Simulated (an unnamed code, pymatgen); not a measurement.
## Indexing a powder pattern

A single-phase powder gives the lines below with Mo Kα1 X-rays, λ = 0.7093 Å. It contains K and F. Its calculated density is 1.22 g/cm³.

The pattern is calculated, not measured: kinematic powder X-ray diffraction, neutral independent atoms without anomalous dispersion, Lorentz-polarisation factor of an unpolarised beam without monochromator (pymatgen; isotropic B of 0.34 Å² (K) and 0.46 Å² (F)). Listed are the 25 strongest lines between 1° and 40°, the first 20.

```
2θ (°)   d (Å)      I
 7.139  5.6963    6.1
10.103  4.0279    5.3
12.381  3.2888  100.0
14.306  2.8482   50.3
16.005  2.5475    3.1
17.544  2.3255    2.4
20.285  2.0140   34.4
21.530  1.8988    1.7
22.709  1.8013    1.1
23.834  1.7175   40.1
24.910  1.6444   11.5
25.945  1.5799    0.8
26.942  1.5224    1.4
28.841  1.4241    5.1
29.749  1.3816    1.0
30.632  1.3426    0.7
31.493  1.3068   14.6
32.333  1.2737   13.1
33.155  1.2430    0.7
35.517  1.1628    9.1
```

Q: What are the crystal system, the lattice parameters and the possible space groups?

Take 1/d² = (2 sin θ/λ)² for each line. The values are whole multiples N of one number, 0.030818 Å⁻², so the metric is cubic with N = h² + k² + l².

| 2θ (°) | 1/d² (Å⁻²) | N | hkl | a = d√N (Å) |
| --- | --- | --- | --- | --- |
| 7.139 | 0.03082 | 1 | 100 | 5.6963 |
| 10.103 | 0.06164 | 2 | 110 | 5.6961 |
| 12.381 | 0.09245 | 3 | 111 | 5.6964 |
| 14.306 | 0.12327 | 4 | 200 | 5.6963 |
| 16.005 | 0.15409 | 5 | 210 | 5.6963 |
| 17.544 | 0.18491 | 6 | 211 | 5.6964 |
| 20.285 | 0.24655 | 8 | 220 | 5.6963 |
| 21.530 | 0.27737 | 9 | 221, 300 | 5.6962 |
| 22.709 | 0.30818 | 10 | 310 | 5.6964 |
| 23.834 | 0.33901 | 11 | 311 | 5.6962 |
| 24.910 | 0.36982 | 12 | 222 | 5.6963 |
| 25.945 | 0.40065 | 13 | 320 | 5.6962 |
| 26.942 | 0.43146 | 14 | 321 | 5.6963 |
| 28.841 | 0.49309 | 16 | 400 | 5.6964 |
| 29.749 | 0.52392 | 17 | 410, 322 | 5.6963 |
| 30.632 | 0.55472 | 18 | 411, 330 | 5.6964 |
| 31.493 | 0.58555 | 19 | 331 | 5.6963 |
| 32.333 | 0.61635 | 20 | 420 | 5.6964 |
| 33.155 | 0.64720 | 21 | 421 | 5.6963 |
| 35.517 | 0.73963 | 24 | 422 | 5.6964 |

Cell: a = 5.6963 Å; volume 184.8 Å³.

In the true structure no condition holds for general hkl: the lattice is primitive. The space group sets no further condition on zones or rows. Absences alone leave P23, Pm-3, P432, P-43m and Pm-3m; intensities must choose among them.

The cell's mass is ρV/1.6605 = 136 u, which 1 × K3F (136.29 u each) matches.

Structure used (K3F, Pm-3m (no. 221)):

| site | atom | x | y | z |
| --- | --- | --- | --- | --- |
| 3c | K | 1/2 | 1/2 | 0 |
| 1a | F | 0 | 0 | 0 |

The structure is made up (other elements in a known structure type) and was relaxed with DFT (r2SCAN) in that symmetry; it need not be stable.

Wall times of the underlying runs (K3F), all on 4 threads of Intel Xeon Platinum 8581C at 2.10GHz (Emerald Rapids), shared host:

| program | run | level | atoms | k-mesh | cutoff | wall time |
| --- | --- | --- | --- | --- | --- | --- |
| pymatgen | X-ray powder pattern | – | – | – | – | 1.6 s |
| unnamed code | cell relaxation | r2SCAN | 4 | 5×5×5 | 500 eV | 20 s |

[Logs are printed without paths, hosts, clocks, repeated set-up lines and the standing remarks that a program may print on its own settings, such as how far it seeks lower states.]

[A formula made up here can match a known compound.]
